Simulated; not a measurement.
Entries from a set of simulations; values are calculated unless marked as measured.

### V chain started as a zigzag under tension and compression

The cell holds 2 atoms: 2 V. Its edges and angles: a = 9.000 Å, b = 7.500 Å, c = 5.920 Å, α = 90.0°, β = 90.0°, γ = 90.0°. Vacuum lies along a and b. The structure's axis is c.

```yaml
method: DFT PBE, plane waves, PAW; relaxation at a fixed period (and 2 further levels or steps)
program: unnamed code
settings_of_one_run: stretch 1.3, cutoff 420 eV, 1×1×14 k-mesh, Fermi-Dirac occupations, smearing width 0.05 eV, collinear spin, starting moments 3.01 3.01 μB
cost: 20 runs, 8.9 min in all on 4 threads of Arm Neoverse V2, shared host (the runs of this entry)
notes: In doubt: warnings of the run leave room for a lower electronic state (in some of the runs), so energies may not be the lowest and differences between runs may mislead. The run is spin-polarised, with a total moment of 8.09 μB a cell (absolute 8.09). Values taken over the cell’s volume include its vacuum. The program’s warnings: given moment on shells. No search over magnetic orders was made; another may lie lower.
relaxed_cell_length: 4.554 Å
conductance_at_period_x_0p88: 2.00 G₀
conductance_at_period_x_1p0: 1.51 G₀
conductance_at_period_x_1p13: 1.92 G₀
conductance_at_period_x_1p3: 2.99 G₀
absolute_moment_at_period_x_0p88: 6.53 μB
absolute_moment_at_period_x_1p0: 8.11 μB
absolute_moment_at_period_x_1p3: 8.09 μB
```

The moment is 6.53 μB at the shortest period and 8.09 μB at the longest; it jumps by 1.20 μB between two neighbouring lengths, a change of magnetic state rather than a smooth growth. The conductance goes from 2.00 G₀ at the shortest period to 2.99 G₀ at the longest, while the magnetic state changes too.

[Logs are printed without paths, hosts, clocks, repeated set-up lines and the standing remarks that a program may print on its own settings, such as how far it seeks lower states.]

[Hosts, paths, dates, database ids (printed as entryN), source tags and the programs' standing remarks are cut or masked in the printed files.]
